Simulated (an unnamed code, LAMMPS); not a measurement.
# Glassy 62SiO2-24Al2O3-10K2O-5Er2O3 (mol %) (75 atoms): cost and accuracy of settings, part 2 of 4

Aim: see how far forces, energy and pressure of glassy 62SiO2-24Al2O3-10K2O-5Er2O3 (mol %) (75 atoms) move when the settings change, and what each change costs. A setting counts as converged where the r.m.s. difference of forces stays under 1 % of the r.m.s. force.

unnamed code; Kohn-Sham DFT, PBE, PAW (set soft_2), plane waves.

The cell: 13 Si, 10 Al, 4 K, 2 Er and 46 O. The quench rate of 50 K/ps is orders of magnitude faster than experiment. The starting topology of bonds comes from the classical model. Without a Hubbard term or exact exchange, open shells on Er are likely too delocalised. Only the Γ point is sampled, in a cell whose shortest periodic width is 10 Å.

So far. Step 3 (Plane-wave single point): The r.m.s. force component of 1.3 eV/Å and the pressure of 8.7 GPa set the scale for the differences below.

In doubt: a part-filled 4f shell, where there is one, can sit in one of many states, so energies may not be the lowest and differences between runs may mislead; derivatives with an open 4f shell can jump between states, which bears on forces and vibrations.

### Step 4. Cutoff 600 eV

A higher cutoff tests whether the basis of the reference is converged. It goes from 420 to 600 eV.

Input file input.yaml:

```yaml
crystal:
  lattice:
    - [9.87677, 0.0, 0.0]
    - [0.0, 9.87677, 0.0]
    - [0.0, 0.0, 9.87677]
  atoms:
    [... the 75 atom lines of step 3 ...]
magnetization:
  spin_polarized: true
kpoints:
  mp_grid: { grid: [1, 1, 1] }
hamiltonian:
  xc: pbe
scf:
  occupations: { method: gaussian, width: 0.05 }
output:
  forces: true
  stress: true
  populations: true
  dos:
    method: { smearing: { sigma: 0.15 } }
    de: 0.1
    projected: { site_lists: { Al: [Al], Er: [Er], K: [K], O: [O], Si: [Si] } }
  eigenvalues: true
basis:
  ecutwfc: "600 eV"
```

On the command line:

```console
$ dft run input.yaml --threads 4 --pin off --max-ram 8192MiB --backend cpu --events-out ev --progress --plain --runs-dir out
```

Numbers of over 12 decimals in the logs are rounded to 6 here.

The log of the run:

```text
[...]
Crystal: 75 atoms, lattice volume = 963.485 Å³
Basis set: ecut = 600 eV, 32231 PW (Γ), exchange–correlation on 160×160×160 points (8 copies of the dense FFT grid, shifted against one another)
Bands: 297, of which v1, the nominal top of the filled ones, is band 219 counted from 1 (218 counted from 0)
Symmetry: 1 space group operations
[...]
k-points: 1
[...]
SCF iter   1: F=—  HF=-70301.711069 eV  |F-HF|=—  |Δ(HF+E_count)|=         —  Δρ=1.59e-1 (↑8.50e-2 ↓1.59e-1)  dr2=1.65e3  dr2_m=2.51e1  M=1.919 μB ∫|m|=2.059 μB  β_m=0.30  ethr=3.10e-3  ⟨swp⟩=7.0  Hψ=2830  notcnv=0  defer=108
[...]
SCF iter   4: F=—  HF=-70170.039150 eV  |F-HF|=—  |Δ(HF+E_count)|=    9.61e0  Δρ=3.75e-2 (↑3.75e-2 ↓3.32e-2)  dr2=5.42e1  dr2_m=1.44e0  M=5.619 μB ∫|m|=5.626 μB  β_m=0.46  ethr=3.10e-3  ⟨swp⟩=2.0  Hψ=1115  notcnv=0  defer=139
[...]
SCF iter  15: F=—  HF=-70153.184148 eV  |F-HF|=—  |Δ(HF+E_count)|=         —  Δρ=5.98e-3 (↑3.87e-4 ↓5.98e-3)  dr2=1.81e-1  dr2_m=7.91e-2  M=5.959 μB ∫|m|=6.022 μB  β_m=0.81  ethr=1.06e-5  ⟨swp⟩=2.0  Hψ=1047  notcnv=0  defer=139
[...]
SCF iter  16: F=—  HF=-70154.528115 eV  |F-HF|=—  |Δ(HF+E_count)|=         —  Δρ=3.03e-3 (↑1.12e-3 ↓3.03e-3)  dr2=1.74e-1  dr2_m=2.55e-2  M=6.000 μB ∫|m|=6.053 μB  β_m=0.81  ethr=1.06e-5  ⟨swp⟩=4.0  Hψ=1239  notcnv=0  defer=139
[...]
SCF iter  69: F=—  HF=-70154.555500 eV  |F-HF|=—  |Δ(HF+E_count)|=   1.10e-7  Δρ=1.04e-6 (↑4.83e-7 ↓1.04e-6)  dr2=1.10e-8  dr2_m=1.80e-9  M=5.990 μB ∫|m|=6.032 μB  β_m=1.00  ethr=4.01e-12  ⟨swp⟩=2.5  Hψ=1053  notcnv=0  defer=142
SCF iter  70: F=-70154.555500 eV  HF=-70154.555500 eV  |F-HF|=1.94e-8  |Δ(HF+E_count)|=   1.33e-7  Δρ=1.44e-6 (↑3.59e-7 ↓1.44e-6)  dr2=2.79e-8  dr2_m=3.40e-9  M=5.990 μB ∫|m|=6.032 μB  ethr=2.51e-12  ⟨swp⟩=14.0  Hψ=4085  notcnv=0
SCF 1 converged in 70 iterations: F = -70154.555500 eV  dr2 = 2.79e-8
[...]
SCF converged after 70 iterations
Magnetization: 5.9902 μB (221.9951 up, 216.0049 down)
Absolute magnetization: 6.0228 μB (∫|ρ↑−ρ↓|, with the PAW one-centre terms)
[...]
Per-site moments (μB) at R_I (Å): [(0.000103371, 0.643167), (5.7591271924265e-6, 0.644168), (8.242284173241858e-6, 0.637306), (4.7405297052000013e-5, 0.640880), (-3.179962069009972e-5, 0.632431), [...]
Free energy (F): -70154.555500 eV
[...]
Internal energy: -70154.550321 eV  (E = F + TS)
E sigma→0 (E₀):  -70154.552911 eV
Entropy (-TS):   -0.005179 eV (-0.069 meV/atom)
Fermi energy:    4.929863 eV
[...]
Σ components = -70154.555500   (vs F -70154.555500, Δ=0.00e0)
--- Forces (eV/Å), atoms counted from 1 ---
  atom   1  Si    -0.58583010     0.08764610    -2.47020877
  atom   2  Si    -2.36294601    -1.81807208    -1.78493028
  atom   3  Si     0.92955652    -3.42366884     0.59980509
  atom   4  Si    -1.91652358    -2.17359974    -0.14224670
[...]
atom  75  O      0.42163950     0.59492718     0.76745606
  max |Σ_I F_I| component: 4.45e-5 eV/Å
--- Stress (GPa, compression-positive) ---
       10.945327       0.148179       1.355771
        0.148138       8.351084      -0.671881
        1.355772      -0.671879       6.676625
  P = ⅓ Tr σ = 8.6577 GPa (86.577 kbar)
--- Band table (eV) ---
[...]
--- Löwdin populations: 75 sites ---
  site symbol       q [e]    m [muB]
     0     Si      2.2494     0.0001
     1     Si      2.2764     0.0000
     2     Si      2.2667    -0.0002
[...]
74      O      6.8607     0.0039
  spilling = 0.009813 (of n_electrons = 438.000000)
```

Run time: 3.3 min. Hardware: 4 threads of Arm Neoverse V2, shared host; peak memory 2.9 GiB; 13 min of CPU time.

Forces differ from the reference by 0.66 meV/Å r.m.s., 0.052 % of their size, well within a tolerance of 1 %; the energy by -3.6 meV/atom. It took 3.3 min and 70 cycles; the reference's time can't be set against it, since the two runs asked for unlike analyses.

### Step 5. Functional RPBE

This functional strengthens the gradient correction of exchange, which tends to weaken binding against PBE.

This step: Kohn-Sham DFT, RPBE, PAW (set soft_2), plane waves (unnamed code).

input.yaml, the sections that differ from step 4:

```yaml
hamiltonian:
  xc: rpbe
output:
  forces: true
  stress: true
  populations: intrinsic
  dos:
    method: { smearing: { sigma: 0.08 } }
    de: 0.1
    projected: { site_lists: { Al: [Al], Er: [Er], K: [K], O: [O], Si: [Si] } }
  eigenvalues: true
# crystal, magnetization, kpoints, scf: as in step 4
# basis: removed
```

The log of the run:

```text
[...]
Crystal: 75 atoms, lattice volume = 963.485 Å³
Basis set: ecut = 420 eV, 18853 PW (Γ), exchange–correlation on 144×144×144 points (8 copies of the dense FFT grid, shifted against one another)
Bands: 297, of which v1, the nominal top of the filled ones, is band 219 counted from 1 (218 counted from 0)
Symmetry: 1 space group operations
[...]
k-points: 1
[...]
SCF iter   1: F=—  HF=-70488.126103 eV  |F-HF|=—  |Δ(HF+E_count)|=         —  Δρ=1.60e-1 (↑8.52e-2 ↓1.60e-1)  dr2=1.64e3  dr2_m=2.50e1  M=1.910 μB ∫|m|=2.057 μB  β_m=0.30  ethr=3.10e-3  ⟨swp⟩=7.0  Hψ=3155  notcnv=0  defer=119
[...]
SCF iter   4: F=—  HF=-70357.171405 eV  |F-HF|=—  |Δ(HF+E_count)|=    9.87e0  Δρ=3.77e-2 (↑3.77e-2 ↓3.35e-2)  dr2=5.48e1  dr2_m=1.45e0  M=5.635 μB ∫|m|=5.643 μB  β_m=0.47  ethr=3.10e-3  ⟨swp⟩=2.0  Hψ=1115  notcnv=0  defer=139
[...]
SCF iter  15: F=—  HF=-70341.632346 eV  |F-HF|=—  |Δ(HF+E_count)|=         —  Δρ=5.99e-3 (↑4.39e-4 ↓5.99e-3)  dr2=1.86e-1  dr2_m=7.96e-2  M=5.959 μB ∫|m|=6.028 μB  β_m=0.83  ethr=1.05e-5  ⟨swp⟩=3.0  Hψ=1049  notcnv=0  defer=139
[...]
SCF iter  16: F=—  HF=-70343.055212 eV  |F-HF|=—  |Δ(HF+E_count)|=         —  Δρ=3.06e-3 (↑1.18e-3 ↓3.06e-3)  dr2=1.81e-1  dr2_m=2.54e-2  M=6.000 μB ∫|m|=6.059 μB  β_m=0.83  ethr=1.05e-5  ⟨swp⟩=4.5  Hψ=1215  notcnv=0  defer=141
[...]
SCF iter  65: F=—  HF=-70343.068462 eV  |F-HF|=—  |Δ(HF+E_count)|=   4.14e-7  Δρ=1.27e-6 (↑3.23e-7 ↓1.27e-6)  dr2=8.38e-9  dr2_m=3.20e-9  M=5.993 μB ∫|m|=6.039 μB  β_m=1.00  ethr=2.47e-12  ⟨swp⟩=3.0  Hψ=1051  notcnv=0  defer=143
SCF iter  66: F=-70343.068462 eV  HF=-70343.068462 eV  |F-HF|=1.98e-8  |Δ(HF+E_count)|=   3.36e-7  Δρ=1.45e-6 (↑2.57e-7 ↓1.45e-6)  dr2=2.42e-8  dr2_m=4.13e-9  M=5.993 μB ∫|m|=6.039 μB  ethr=1.91e-12  ⟨swp⟩=14.0  Hψ=4022  notcnv=0
SCF 1 converged in 66 iterations: F = -70343.068462 eV  dr2 = 2.42e-8
[...]
SCF converged after 66 iterations
Magnetization: 5.9929 μB (221.9965 up, 216.0035 down)
Absolute magnetization: 6.0295 μB (∫|ρ↑−ρ↓|, with the PAW one-centre terms)
[...]
Per-site moments (μB) at R_I (Å): [(0.000103276, 0.643167), (5.609275201744219e-6, 0.644168), (4.00305415523688e-6, 0.637306), (4.5718582113302824e-5, 0.640880), (-3.98729125177511e-5, 0.632431), [...]
Free energy (F): -70343.068462 eV
[...]
Internal energy: -70343.062991 eV  (E = F + TS)
E sigma→0 (E₀):  -70343.065726 eV
Entropy (-TS):   -0.005471 eV (-0.073 meV/atom)
Fermi energy:    5.104920 eV
[...]
Σ components = -70343.068462   (vs F -70343.068462, Δ=0.00e0)
--- Forces (eV/Å), atoms counted from 1 ---
  atom   1  Si    -0.59120211     0.07327118    -2.51599963
  atom   2  Si    -2.39885618    -1.84692509    -1.81388231
  atom   3  Si     0.94717832    -3.45404740     0.58425404
  atom   4  Si    -1.93604215    -2.18154502    -0.15104761
[...]
atom  75  O      0.42682745     0.67166421     0.85409596
  max |Σ_I F_I| component: 1.35e-4 eV/Å
--- Stress (GPa, compression-positive) ---
       14.500379       0.153875       1.377966
        0.153840      11.958780      -0.679268
        1.377949      -0.679145      10.198102
  P = ⅓ Tr σ = 12.2191 GPa (122.191 kbar)
--- Band table (eV) ---
[...]
--- intrinsic populations: 75 sites ---
  site symbol       q [e]    m [muB]
     0     Si      2.2474     0.0001
     1     Si      2.2745    -0.0000
     2     Si      2.2647    -0.0002
[...]
74      O      6.9611     0.0040
  spilling = -0.000000 (of n_electrons = 438.000000)
```

Run time: 2.4 min. Hardware: 4 threads; peak memory 2 GiB; 9.1 min of CPU time.

Forces differ from the reference by 56 meV/Å r.m.s., 4.4 % of their size; the pressure by +3.6 GPa.

### Step 6. Dispersion D3(BJ)+ATM

Semilocal functionals miss long-range dispersion, so a term for it is added. Such a term doesn't depend on the density, so the levels stay.

This step: Kohn-Sham DFT, PBE+D3(BJ) with three-body term, PAW (set soft_2), plane waves (unnamed code).

input.yaml: that of step 5 with these lines changed.

```diff
@@ -12,3 +12,4 @@
 hamiltonian:
-  xc: rpbe
+  xc: pbe
+  dispersion: d3bjatm
 scf:
@@ -18,3 +19,3 @@
   stress: true
-  populations: intrinsic
+  populations: true
   dos:
```

The log of the run:

```text
[...]
Crystal: 75 atoms, lattice volume = 963.485 Å³
Basis set: ecut = 420 eV, 18853 PW (Γ), exchange–correlation on 144×144×144 points (8 copies of the dense FFT grid, shifted against one another)
Bands: 297, of which v1, the nominal top of the filled ones, is band 219 counted from 1 (218 counted from 0)
Symmetry: 1 space group operations
[...]
k-points: 1
[...]
SCF iter   1: F=—  HF=-70313.314678 eV  |F-HF|=—  |Δ(HF+E_count)|=         —  Δρ=1.59e-1 (↑8.50e-2 ↓1.59e-1)  dr2=1.65e3  dr2_m=2.51e1  M=1.920 μB ∫|m|=2.061 μB  β_m=0.30  ethr=3.10e-3  ⟨swp⟩=7.0  Hψ=3133  notcnv=0  defer=118
[...]
SCF iter   4: F=—  HF=-70181.525557 eV  |F-HF|=—  |Δ(HF+E_count)|=    9.55e0  Δρ=3.75e-2 (↑3.75e-2 ↓3.33e-2)  dr2=5.42e1  dr2_m=1.45e0  M=5.628 μB ∫|m|=5.635 μB  β_m=0.47  ethr=3.10e-3  ⟨swp⟩=2.0  Hψ=1115  notcnv=0  defer=139
[...]
SCF iter  15: F=—  HF=-70164.815641 eV  |F-HF|=—  |Δ(HF+E_count)|=         —  Δρ=5.93e-3 (↑4.38e-4 ↓5.93e-3)  dr2=1.75e-1  dr2_m=7.81e-2  M=5.961 μB ∫|m|=6.024 μB  β_m=0.83  ethr=1.06e-5  ⟨swp⟩=2.0  Hψ=1047  notcnv=0  defer=139
[...]
SCF iter  16: F=—  HF=-70166.181871 eV  |F-HF|=—  |Δ(HF+E_count)|=         —  Δρ=2.89e-3 (↑1.16e-3 ↓2.89e-3)  dr2=1.66e-1  dr2_m=2.26e-2  M=6.000 μB ∫|m|=6.052 μB  β_m=0.83  ethr=1.06e-5  ⟨swp⟩=4.5  Hψ=1215  notcnv=0  defer=141
[...]
SCF iter  56: F=—  HF=-70166.190969 eV  |F-HF|=—  |Δ(HF+E_count)|=   1.14e-7  Δρ=1.39e-6 (↑1.11e-6 ↓1.39e-6)  dr2=3.94e-8  dr2_m=1.82e-9  M=5.990 μB ∫|m|=6.032 μB  β_m=1.00  ethr=1.57e-11  ⟨swp⟩=2.0  Hψ=1034  notcnv=0  defer=143
SCF iter  57: F=-70166.190969 eV  HF=-70166.190969 eV  |F-HF|=7.84e-8  |Δ(HF+E_count)|=   1.63e-7  Δρ=2.35e-6 (↑5.59e-7 ↓2.35e-6)  dr2=7.87e-8  dr2_m=1.09e-8  M=5.990 μB ∫|m|=6.032 μB  ethr=8.99e-12  ⟨swp⟩=13.5  Hψ=3799  notcnv=0
SCF 1 converged in 57 iterations: F = -70166.190969 eV  dr2 = 7.87e-8
[...]
SCF converged after 57 iterations
Magnetization: 5.9903 μB (221.9951 up, 216.0049 down)
Absolute magnetization: 6.0230 μB (∫|ρ↑−ρ↓|, with the PAW one-centre terms)
[...]
Per-site moments (μB) at R_I (Å): [(0.000103418, 0.643167), (5.738737006539346e-6, 0.644168), (9.568036477834805e-6, 0.637306), (4.733078310102222e-5, 0.640880), (-3.115170277526851e-5, 0.632431), [...]
Free energy (F): -70166.190969 eV
[...]
Internal energy: -70166.185785 eV  (E = F + TS)
E sigma→0 (E₀):  -70166.188377 eV
Entropy (-TS):   -0.005184 eV (-0.069 meV/atom)
Fermi energy:    4.929660 eV
[...]
Σ components = -70166.190969   (vs F -70166.190969, Δ=0.00e0)
--- Forces (eV/Å), atoms counted from 1 ---
  atom   1  Si    -0.57999438     0.07002252    -2.46363216
  atom   2  Si    -2.37334349    -1.83668359    -1.79463976
  atom   3  Si     0.94652131    -3.44738767     0.60929929
  atom   4  Si    -1.91193208    -2.18870583    -0.15590908
[...]
atom  75  O      0.42280598     0.59496024     0.76154242
  max |Σ_I F_I| component: 1.00e-4 eV/Å
--- Stress (GPa, compression-positive) ---
        8.984895       0.151356       1.362722
        0.151318       6.402780      -0.671451
        1.362737      -0.671383       4.708281
  P = ⅓ Tr σ = 6.6987 GPa (66.987 kbar)
--- Band table (eV) ---
[...]
--- Löwdin populations: 75 sites ---
  site symbol       q [e]    m [muB]
     0     Si      2.2487     0.0001
     1     Si      2.2757     0.0000
     2     Si      2.2660    -0.0002
[...]
74      O      6.8614     0.0040
  spilling = 0.009769 (of n_electrons = 438.000000)
```

Wall time 2.1 min (4 threads); peak memory 2 GiB.

Forces differ from the reference by 8.7 meV/Å r.m.s., 0.69 % of their size; the pressure by -2.0 GPa.

### Step 7. Own harder PAW set (930 eV)

The potentials are swapped, which tests an error that a higher cutoff doesn't remove. Besides, the cutoff goes from 420 to 930 eV.

This step: Kohn-Sham DFT, PBE, PAW (dft set), plane waves (unnamed code).

input.yaml: that of step 6 with these lines changed.

```diff
@@ -13,3 +13,3 @@
   xc: pbe
-  dispersion: d3bjatm
+  pseudopotentials: { kind: paw, source: dft }
 scf:
@@ -19,3 +19,3 @@
   stress: true
-  populations: true
+  populations: intrinsic
   dos:
```

The log of the run:

```text
Warning: where this run starts from atoms, the 4f shell of Er (site 27, from 0) starts with a moment of 2.60 μB, by Hund's first rule and in the place of the 3.00 μB that the deck gives it, the electrons of either spin spread evenly over its orbitals. The first iterations hold it so, then one of them chooses the order of the orbitals in the run's own bands; [...]
Warning: where this run starts from atoms, the 4f shell of Er (site 28, from 0) starts with a moment of 2.60 μB, by Hund's first rule and in the place of the 3.00 μB that the deck gives it, the electrons of either spin spread evenly over its orbitals. The first iterations hold it so, then one of them chooses the order of the orbitals in the run's own bands; [...]
Er: projections on atomic orbitals take those of the free atom [Kr 4d10] 4f12 5s2 5p6 5d0 6s2, of charge +0.00 (hamiltonian.pseudopotentials.projection_atoms); the dataset's partial waves leave at most 1.8e-5 of an orbital's norm unspanned inside its sphere
Engine: dft, aarch64-unknown-linux-gnu
Pseudopotentials: kind: paw
Pseudopotential: Si, paw, valence charge 4, recommended cutoff 460 eV (normal), Si.paw
Pseudopotential: Al, paw, valence charge 11, recommended cutoff 900 eV (normal), Al.paw
Pseudopotential: K, paw, valence charge 9, recommended cutoff 390 eV (normal), K.paw
Pseudopotential: Er, paw, valence charge 22, recommended cutoff 760 eV (normal), Er.paw
Pseudopotential: O, paw, valence charge 6, recommended cutoff 930 eV (normal), O.paw
Functional definition: PBE
  parameter kappa = 0.804
  parameter beta = 0.066725
  exchange = pbe_x(kappa = kappa, mu = beta*pi^2/3)
  correlation = pbe_c(beta = beta)
Crystal: 75 atoms, lattice volume = 963.485 Å³
Basis set: ecut = 930 eV, 62213 PW (Γ), exchange–correlation on 288×288×288 points (8 copies of the dense FFT grid, shifted against one another)
Bands: 337, of which v1, the nominal top of the filled ones, is band 259 counted from 1 (258 counted from 0)
Symmetry: 1 space group operations
Space group: P1 (ITA 1), of the structure as read, at distance tolerance 9.9e-5 Å
Magnetic group: BNS 1.1 (UNI 1), of the structure as read, at distance tolerance 9.9e-5 Å
k-points: 1
Non-local potential: Si, projectors of the file, l = 0: 2, l = 1: 3, l = 2: 1
Non-local potential: Al, projectors of the file, l = 0: 2, l = 1: 2, l = 2: 1
Non-local potential: K, projectors of the file, l = 0: 2, l = 1: 2, l = 2: 2, l = 3: 1
Non-local potential: Er, projectors of the file, l = 0: 2, l = 1: 2, l = 2: 2, l = 3: 3
Non-local potential: O, projectors of the file, l = 0: 2, l = 1: 2, l = 2: 1
PAW form: soft (Blöchl's): semilocal exchange-correlation on the pseudo side does not see the compensation charge
PAW one-centre angular grid: Si, 110 points (default); XC on 64 Gauss nodes
PAW one-centre angular grid: Al, 110 points (default); XC on 64 Gauss nodes
[...]
SCF iter   7: F=—  HF=-89117.248574 eV  |F-HF|=—  |Δ(HF+E_count)|=    2.56e0  Δρ=6.90e-3 (↑4.49e-3 ↓6.90e-3)  dr2=3.08e0  dr2_m=1.14e-1  M=6.000 μB ∫|m|=6.061 μB  β_m=0.74  ethr=1.12e-3  ⟨swp⟩=4.5  Hψ=1153  notcnv=0  defer=140
SCF iter   8: F=—  HF=-89110.922235 eV  |F-HF|=—  |Δ(HF+E_count)|=    6.33e0  Δρ=4.20e-3 (↑3.19e-3 ↓4.20e-3)  dr2=1.36e0  dr2_m=2.04e-2  M=6.000 μB ∫|m|=6.052 μB  β_m=0.75  ethr=5.94e-4  ⟨swp⟩=5.0  Hψ=1148  notcnv=0  defer=140
SCF iter   9: F=—  HF=-89110.446451 eV  |F-HF|=—  |Δ(HF+E_count)|=   4.76e-1  Δρ=2.13e-3 (↑2.10e-3 ↓2.13e-3)  dr2=6.91e-1  dr2_m=1.29e-2  M=6.000 μB ∫|m|=6.040 μB  β_m=0.81  ethr=2.63e-4  ⟨swp⟩=9.0  Hψ=914  notcnv=0  defer=138
SCF iter  10: F=—  HF=-89111.745842 eV  |F-HF|=—  |Δ(HF+E_count)|=    1.30e0  Δρ=2.67e-3 (↑1.64e-3 ↓2.67e-3)  dr2=3.67e-1  dr2_m=1.73e-2  M=6.000 μB ∫|m|=6.029 μB  β_m=0.91  ethr=1.33e-4  ⟨swp⟩=4.0  Hψ=998  notcnv=0  defer=138
[...]
iteration 15: the lowest order of the open f orbitals that was found in this iteration's bands is taken; the next order that was found lies 3 meV over it there
[...]
SCF iter  75: F=—  HF=-89111.598250 eV  |F-HF|=—  |Δ(HF+E_count)|=   2.86e-7  Δρ=6.32e-6 (↑3.40e-6 ↓6.32e-6)  dr2=2.76e-7  dr2_m=8.10e-8  M=5.993 μB ∫|m|=6.033 μB  β_m=0.99  ethr=7.15e-11  ⟨swp⟩=5.0  Hψ=1976  notcnv=0
SCF iter  76: F=—  HF=-89111.598251 eV  |F-HF|=—  |Δ(HF+E_count)|=   6.47e-7  Δρ=7.04e-6 (↑1.78e-6 ↓7.04e-6)  dr2=2.81e-7  dr2_m=8.50e-8  M=5.993 μB ∫|m|=6.033 μB  β_m=0.99  ethr=5.34e-11  ⟨swp⟩=4.5  Hψ=1531  notcnv=0
SCF iter  77: F=—  HF=-89111.598251 eV  |F-HF|=—  |Δ(HF+E_count)|=   5.79e-7  Δρ=8.91e-6 (↑3.51e-6 ↓8.91e-6)  dr2=3.06e-7  dr2_m=1.60e-7  M=5.993 μB ∫|m|=6.033 μB  β_m=0.83  ethr=5.34e-11  ⟨swp⟩=4.5  Hψ=1866  notcnv=0
SCF iter  78: F=—  HF=-89111.598252 eV  |F-HF|=—  |Δ(HF+E_count)|=   9.05e-7  Δρ=3.76e-6 (↑1.21e-6 ↓3.76e-6)  dr2=2.65e-7  dr2_m=2.63e-8  M=5.993 μB ∫|m|=6.033 μB  β_m=0.91  ethr=5.34e-11  ⟨swp⟩=4.0  Hψ=1550  notcnv=0
SCF iter  79: F=—  HF=-89111.598252 eV  |F-HF|=—  |Δ(HF+E_count)|=   2.43e-7  Δρ=2.98e-6 (↑9.22e-7 ↓2.98e-6)  dr2=1.58e-7  dr2_m=1.69e-8  M=5.993 μB ∫|m|=6.033 μB  β_m=0.96  ethr=5.12e-11  ⟨swp⟩=4.5  Hψ=1598  notcnv=0
SCF iter  80: F=—  HF=-89111.598252 eV  |F-HF|=—  |Δ(HF+E_count)|=   1.63e-7  Δρ=2.84e-6 (↑1.06e-6 ↓2.84e-6)  dr2=1.02e-7  dr2_m=1.46e-8  M=5.993 μB ∫|m|=6.033 μB  β_m=0.98  ethr=3.05e-11  ⟨swp⟩=4.0  Hψ=1310  notcnv=0
SCF iter  81: F=—  HF=-89111.598253 eV  |F-HF|=—  |Δ(HF+E_count)|=   2.40e-7  Δρ=2.36e-6 (↑9.23e-7 ↓2.36e-6)  dr2=6.28e-8  dr2_m=1.09e-8  M=5.993 μB ∫|m|=6.033 μB  β_m=0.99  ethr=1.96e-11  ⟨swp⟩=4.0  Hψ=1430  notcnv=0
SCF iter  82: F=—  HF=-89111.598253 eV  |F-HF|=—  |Δ(HF+E_count)|=   5.99e-7  Δρ=1.85e-6 (↑8.02e-7 ↓1.85e-6)  dr2=5.63e-8  dr2_m=5.86e-9  M=5.993 μB ∫|m|=6.033 μB  β_m=0.99  ethr=1.21e-11  ⟨swp⟩=6.0  Hψ=2161  notcnv=0
SCF iter  83: F=—  HF=-89111.598253 eV  |F-HF|=—  |Δ(HF+E_count)|=   1.22e-7  Δρ=1.70e-6 (↑8.82e-7 ↓1.70e-6)  dr2=3.66e-8  dr2_m=4.47e-9  M=5.993 μB ∫|m|=6.033 μB  β_m=1.00  ethr=1.72e-11 (applied; sched 1.09e-11)  ⟨swp⟩=4.5  Hψ=1565  notcnv=0
SCF iter  84: F=—  HF=-89111.598253 eV  |F-HF|=—  |Δ(HF+E_count)|=   2.93e-8  Δρ=1.46e-6 (↑8.56e-7 ↓1.46e-6)  dr2=2.19e-8  dr2_m=3.95e-9  M=5.993 μB ∫|m|=6.033 μB  β_m=1.00  ethr=7.53e-12 (applied; sched 7.07e-12)  ⟨swp⟩=4.0  Hψ=1449  notcnv=0
Error: SIGTERM received: cancelled by the caller after 84 completed SCF iterations
```

Wall time 15 min (4 threads); peak memory 6.7 GiB.

Residual by cycle:

cycle, log10 residual and a bar from the least value:
```
        1        3.2 ##############################
        9       -0.2 #####################
       16       -0.7 ###################
       24       -3.2 ############
       31       -4.7 ########
       39        0.8 #######################
       46       -1.5 #################
       54       -5.5 ######
       61       -5.9 #####
       69       -6.1 ####
       76       -6.6 ###
       84       -7.7
```

The run was cut off at its time limit.

After 84 cycles the residual stands at 2.2e-8.

The program's message: “Error: SIGTERM received: cancelled by the caller after 84 completed SCF iterations”

[end of part 2 of 4]

[Logs are printed without paths, hosts, clocks, repeated set-up lines and the standing remarks that a program may print on its own settings, such as how far it seeks lower states.]

[Hosts, paths, dates, database ids (printed as entryN), source tags and the programs' standing remarks are cut or masked in the printed files.]
